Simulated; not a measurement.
## Sensitivity of the G0W0 gap of ZrSeS (1T monolayer)

Aim: change settings of a G0W0 run on ZrSeS (1T monolayer) and see what moves.

Calculated with an electronic-structure code; G0W0 on PBEsol, plane waves, PAW; PAW set soft_1.

## 1. Starting point

The cell holds 3 atoms: 1 Zr, 1 S and 1 Se. Cell: a = 3.659 Å, b = 3.659 Å, c = 29.300 Å, α = 90.0°, β = 90.0°, γ = 120.0°. Vacuum lies along c.

The structure was relaxed with PBEsol-D3(BJ). The runs that relaxed it are not among those shown. The Coulomb interaction is cut off across the vacuum.

## 2. The base run: 6×6×1 mesh, 501 empty bands, screening to 75 eV, PAW set soft_1 files

Now the one-shot GW correction: screening in the RPA, then the self-energy of the levels asked for. This step takes PAW set soft_1 files.

Input file input.yaml:

```yaml
crystal:
  lattice:
    - [3.6593573383, 0.0, 0.0]
    - [-1.8296786691, 3.1690964165, 0.0]
    - [0.0, 0.0, 29.3]
  atoms:
    - { symbol: Zr, position: [0.0, 0.0, 0.5040605163] }
    - { symbol: S, position: [0.3333333333, 0.6666666667, 0.5518313678] }
    - { symbol: Se, position: [0.6666666667, 0.3333333333, 0.4481686322] }
  periodic: [true, true, false]
kpoints:
  mp_grid: { grid: [6, 6, 1] }
hamiltonian:
  xc: pbesol
  pseudopotentials: { kind: paw, paw: { folder: soft_1 }, xc_functional: pbe }
scf:
  occupations: { method: fixed }
  convergence: { dr2_threshold: 1.0e-10 }
gw:
  n_empty_bands: 501
  ecut_chi: 75.0
  qp_bands: [v2, c2]
  qp_kpoints: band_edges
  screening: { model: contour_deformation }
```

Launch:

```
dft run input.yaml --threads 4 --pin off --max-ram 17510MiB --backend cpu --events-out ev --progress --plain --runs-dir out
```

Numbers of over 12 decimals in the logs are rounded to 6 here.

The program printed:

```text
Engine: dft, aarch64-unknown-linux-gnu
Pseudopotentials: kind: paw
Pseudopotential: Zr, paw, valence charge 12, recommended cutoff 420 eV (normal), soft_1/Zr.paw
Pseudopotential: S, paw, valence charge 6, recommended cutoff 420 eV (normal), soft_1/S.paw
Pseudopotential: Se, paw, valence charge 16, recommended cutoff 420 eV (normal), soft_1/Se.paw
Functional definition: PBEsol
  exchange = pbesol_x
  correlation = pbesol_c
Crystal: 3 atoms, lattice volume = 339.788 Å³
Basis set: ecut = 420 eV, 6577 PW (Γ)
Bands: 21, of which v1, the nominal top of the filled ones, is band 17 counted from 1 (16 counted from 0)
Symmetry: 6 space group operations
Space group: P3m1 (ITA 156), of the structure as read, at distance tolerance 7.0e-5 Å
k-points: 7 of 36 (time reversal used)
Non-local potential: Zr, projectors of the file, l = 0: 3, l = 1: 2, l = 2: 2, l = 3: 1
Non-local potential: S, projectors of the file, l = 0: 2, l = 1: 2, l = 2: 1
Non-local potential: Se, projectors of the file, l = 0: 2, l = 1: 2, l = 2: 3, l = 3: 1
PAW form: soft (Blöchl's): semilocal exchange-correlation on the pseudo side does not see the compensation charge
PAW frozen core: Zr, regenerated for the run's functional, and the local potential with it (the file was generated under x = pbe(κ = 0.804, μ = 0.219515), c = pbe(β = 0.066725))
PAW frozen core: S, regenerated for the run's functional, and the local potential with it (the file was generated under x = pbe(κ = 0.804, μ = 0.219515), c = pbe(β = 0.066725))
PAW frozen core: Se, regenerated for the run's functional, and the local potential with it (the file was generated under x = pbe(κ = 0.804, μ = 0.219515), c = pbe(β = 0.066725))
PAW one-centre angular grid: Zr, 590 points (default); XC on 64 Gauss nodes
PAW one-centre angular grid: S, 110 points (default); XC on 64 Gauss nodes
PAW one-centre angular grid: Se, 590 points (default); XC on 64 Gauss nodes
Initial density: superposition of atomic densities (neutral atoms: chi_scale 0, normalization atom)
Initial wavefunctions: pseudopotential atomic-orbital guess
Functional: x = pbesol(κ = 0.804, μ = 0.123457), c = pbesol(β = 0.046)
SCF iter   1: F=—  HF=-10442.730842 eV  |F-HF|=—  |Δ(HF+E_count)|=         —  Δρ=1.95e-2  dr2=2.02e0  ethr=3.10e-3  ⟨swp⟩=7.7  Hψ=875  notcnv=0  defer=14
preconditioner: auto → none  [insulator: Δε(μ)=1.101 eV  Ē_g=8.282 eV  n_scr=16 (ndim 8)  ℏωp=8.1 eV  f_vac=0.759  ε∞_Penn≈1.9]
SCF iter   2: F=—  HF=-10442.131084 eV  |F-HF|=—  |Δ(HF+E_count)|=   6.00e-1  Δρ=8.62e-3  dr2=3.06e-1  ethr=3.10e-3  ⟨swp⟩=4.6  Hψ=422  notcnv=0  defer=13
SCF iter   3: F=—  HF=-10442.139092 eV  |F-HF|=—  |Δ(HF+E_count)|=   8.01e-3  Δρ=5.40e-3  dr2=4.48e-1  ethr=8.99e-4  ⟨swp⟩=4.1  Hψ=299  notcnv=0  defer=14
[...]
E_xc         = -327.027488
  E_vxc        = -356.196765  (∫ρ·V_xc dr)
  E_paw        = -5587.954541  (= ΣΔE_a)
  E_vpaw       = -293.758702  (= ΣTr[D̂ρ^β])
  E_aug_tail   = -0.000401  (compensation charges beyond the density's cutoff)
  E_ewald      = 23772.565524
  E_core_change = 1.236122  (= ΣΔE_core)
  E_smearing   = -0.000000  (= −TS)
  E_closure    = 0.000000  (closes the sum)
  Σ components = -10442.078218   (vs F -10442.078218, Δ=0.00e0)
--- Band table (eV; the first three rows and the last of 7) ---
  k-point 0: bands = [... 13 lower, -8.6721, -7.0630, -5.7193, -5.7193, -4.5541, -4.5541, -3.8142, -0.9293]
  k-point 1: bands = [... 13 lower, -8.5471, -7.4106, -6.5762, -6.3989, -4.5909, -3.7392, -3.3583, -1.7927]
  k-point 2: bands = [... 13 lower, -8.6226, -8.4787, -6.9867, -6.7913, -5.0547, -3.0427, -2.8175, -1.0184]
  k-point 6: bands = [... 13 lower, -9.2989, -8.1090, -7.8805, -7.8142, -3.7328, -3.2432, -3.0110, -1.0001]
--- G₀W₀: contour deformation, 8 samples at zero and on the imaginary axis and 2 off it, 36 q-points, 501 empty bands' worth ---
  eigenvalues of the whole cell's RPA ε∞ on this k-mesh (on a slab, of 1 + 4πα/V) = 1.1634, 5.3492, 5.3492; static W/v taken at q = 0 is 0.407945
  bands read: the sum over 518 bands ends inside a degenerate multiplet in 1 slot, whose members it reads at an even weight; the widest, k=0: bands 518 to 519 (counted from 1) at 1/2 each
  gw.qp_kpoints: band_edges: 6 of 7 stored k-points solved, in 1 pass; an edge of the gap read off the rows below is read off those points alone
    valence top: of the k-points left out ik 5 came nearest to being solved in a further pass, in band 17 (counted from 1, as in the quasiparticle table): it holds the edge there only if its correction is more favourable than any solved in that band by at least 1.521 eV; those differ by 0.167 eV
    conduction bottom: of the k-points left out ik 5 came nearest to being solved in a further pass, in band 18 (counted from 1, as in the quasiparticle table): it holds the edge there only if its correction is more favourable than any solved in that band by at least 0.848 eV; those differ by 0.124 eV
    ik  band        ε_KS         Σx   Σc(E_QP)       V_xc       Z   E_QP_lin       E_QP  E_QP is
     0    16     -5.7193   -17.6358     1.4367   -15.9036  0.6918    -6.0198    -6.0146  root
     0    17     -5.7193   -17.6358     1.4367   -15.9036  0.6918    -6.0198    -6.0146  root
     0    18     -4.5541   -10.5724    -4.8054   -16.0813  0.6830    -3.8089    -3.8506  root
     0    19     -4.5541   -10.5724    -4.8054   -16.0813  0.6830    -3.8089    -3.8506  root
     1    16     -6.5762   -17.1048     1.9919   -14.7204  0.6774    -6.9795    -6.9687  root
     1    17     -6.3989   -17.0012     1.2571   -15.4894  0.6841    -6.6574    -6.6535  root
     1    18     -4.5909   -10.3651    -4.5248   -15.5313  0.6838    -3.9168    -3.9495  root
     1    19     -3.7392   -11.1203    -4.8460   -16.6129  0.6663    -3.0569    -3.0925  root
[...]
6    16     -7.8805   -17.6052     2.3691   -14.9168  0.6382    -8.2070    -8.1997  root
     6    17     -7.8142   -17.5189     2.6790   -14.4179  0.6557    -8.2516    -8.2361  root
     6    18     -3.7328   -10.0263    -5.4153   -16.1336  0.6689    -2.9981    -3.0408  root
     6    19     -3.2432   -10.7293    -5.2285   -16.6177  0.6554    -2.5472    -2.5833  root
[key lines of the parts left out:]
SCF converged after 16 iterations
Free energy (F): -10442.078218 eV
Fermi energy:    -5.719306 eV
```

Run time: 7.5 min. Hardware: 4 threads of Arm Neoverse V1, shared host; peak memory 5.3 GiB.

In the SCF lines HF is the Harris–Foulkes energy and dr2 the Hartree energy of the density residual, in eV; the loop may stop once dr2 is under the threshold and the program's other checks hold. Hψ counts applications of the Hamiltonian.

This step gave:

```
bands summed                                 : 518
plane waves in the screening matrix          : 539
q-points in the mesh                         : 36
G0W0 gap on the mesh                         : 1.355 eV
k of the valence top                         : 0, 0, 0
k of the conduction bottom                   : 0, -0.5, 0
starting gap on the mesh                     : 0.4805 eV
Z at the valence top                         : 0.6918
Z at the conduction bottom                   : 0.6904
least direct G0W0 gap on the computed points : 2.164 eV
```

The gap on the mesh goes from 0.48 eV to 1.36 eV, a correction of +0.88 eV. Between the two edge states, bare exchange in place of the xc potential would open the gap by 6.32 eV, and correlation takes back 5.45 eV.

## 3. Variant: wavefunction cutoff

input.yaml, the sections that differ from step 2:

```yaml
kpoints:
  mp_grid: { grid: [3, 3, 1] }
scf:
  occupations: { method: fixed }
gw:
  n_empty_bands: 771
  ecut_chi: 100
  qp_bands: [v2, c2]
  qp_kpoints: band_edges
  screening: { model: contour_deformation }
basis:
  ecutwfc: 350
# crystal, hamiltonian: as in step 2
```

The program printed:

```text
Warning: basis.ecutwfc = 350 eV is below the records' recommended 420 eV, and the density's cutoff is lower with it unless basis.ecutrho_ratio is high enough to keep the records' density cutoff: compare with a run at a higher cutoff
[...]
Crystal: 3 atoms, lattice volume = 339.788 Å³
Basis set: ecut = 350 eV, 5129 PW (Γ)
Bands: 21, of which v1, the nominal top of the filled ones, is band 17 counted from 1 (16 counted from 0)
[... 1 set-up line left out ...]
[...]
k-points: 3 of 9 (time reversal used)
[...]
SCF iter   1: F=—  HF=-10442.542779 eV  |F-HF|=—  |Δ(HF+E_count)|=         —  Δρ=2.04e-2  dr2=2.21e0  ethr=3.10e-3  ⟨swp⟩=6.3  Hψ=332  notcnv=0  defer=5
[...]
SCF iter  11: F=-10441.821130 eV  HF=-10441.821130 eV  |F-HF|=4.52e-8  |Δ(HF+E_count)|=   2.83e-8  Δρ=2.13e-6  dr2=5.23e-8  ethr=2.94e-10  ⟨swp⟩=10.7  Hψ=406  notcnv=0
SCF 1 converged in 11 iterations: F = -10441.821130 eV  dr2 = 5.23e-8
[...]
NSCF: frozen V_eff on 3 k-points
G₀W₀ screening: q 1/3
[... further progress lines ...]
[...]
SCF converged after 11 iterations
Free energy (F): -10441.821130 eV
[...]
Internal energy: -10441.821130 eV  (E = F + TS)
E sigma→0 (E₀):  -10441.821130 eV
Fermi energy:    -5.644417 eV
[...]
--- Band table (eV) ---
  k-point 0: bands = [... 13 lower, -8.6559, -7.0112, -5.6444, -5.6444, -4.5837, -4.5837, -3.8467, -0.9115]
  k-point 1: bands = [... 13 lower, -8.5880, -8.4654, -6.9337, -6.7272, -5.0716, -3.0599, -2.8409, -1.0261]
  k-point 2: bands = [... 13 lower, -9.2409, -8.0946, -7.8260, -7.7592, -3.7748, -3.2498, -3.0175, -1.0075]
[...]
0    16     -5.6444   -18.0635     1.9036   -15.9105  0.6677    -5.8978    -5.8937  root
     0    17     -5.6444   -18.0635     1.9036   -15.9105  0.6677    -5.8978    -5.8937  root
     0    18     -4.5837   -10.1539    -5.4360   -16.0842  0.6620    -4.0676    -4.0895  root
     0    19     -4.5837   -10.1539    -5.4360   -16.0842  0.6620    -4.0676    -4.0895  root
     1    16     -6.9337   -17.3036     2.2159   -14.8030  0.6543    -7.2247    -7.2184  root
     1    17     -6.7272   -17.6296     2.0439   -15.3163  0.6572    -7.0019    -6.9965  root
     1    18     -5.0716    -9.7811    -4.6913   -14.8167  0.6679    -4.7187    -4.7274  root
     1    19     -3.0599   -10.9233    -5.9110   -17.3191  0.6458    -2.5585    -2.5753  root
     2    16     -7.8260   -17.5497     2.3868   -14.9163  0.6345    -8.0772    -8.0725  root
     2    17     -7.7592   -17.4945     2.7480   -14.3891  0.6388    -8.1255    -8.1165  root
     2    18     -3.7748    -9.9795    -5.7122   -16.1632  0.6540    -3.2845    -3.3033  root
     2    19     -3.2498   -10.7655    -5.4611   -16.6336  0.6455    -2.8322    -2.8427  root
```

It took 3.7 min on 4 threads; peak memory 5.5 GiB.

The G0W0 gap on the mesh is 1.166 eV.

Against the base:

```csv
setting,base,variant
mesh,6×6×1,3×3×1
empty bands,501,771
screening cutoff (eV),75.0,100
typed cutoff,-,350
```

```csv
quantity,variant,base
starting gap on the mesh,0.573,0.480
G0W0 gap on the mesh,1.166,1.355
least direct G0W0 gap on the computed points,1.804,2.164
Z at the valence top,0.668,0.692
Z at the conduction bottom,0.668,0.690
```

## 4. Outcome

```json
{
  "base": "1.36 eV, 7.5 min",
  "wavefunction cutoff": "1.17 eV, 3.7 min"
}
```

**Reading.** Wavefunction cutoff: the gap moves by −0.19 eV and the time by a factor of 0.49 (the plane-wave cutoff goes from 420 to 350 eV). The variant differs from the base in mesh, empty bands, screening cutoff and typed cutoff together, so the change can't be laid to one of them. All runs here use a coarse mesh and modest cutoffs; they test settings and are not final values. The mesh in the plane is coarse for a sheet; gap and any exciton binding can still move on denser ones. The many-body steps are scalar-relativistic: spin-orbit coupling is not in them.

[Paths, hosts, dates, memory and timing lines, banners, echoed tables and standing remarks are left out of the program output.]

[Logs are printed without paths, hosts, clocks, repeated set-up lines and the standing remarks that a program may print on its own settings, such as how far it seeks lower states.]

[Runs of the session that timed out or met a known fault of the program may be left out.]

[Cells called generated may have been cut or substituted from an entry of the Crystallography Open Database or the Materials Project.]

[Hosts, paths, dates, database ids (printed as entryN), source tags and the programs' standing remarks are cut or masked in the printed files.]
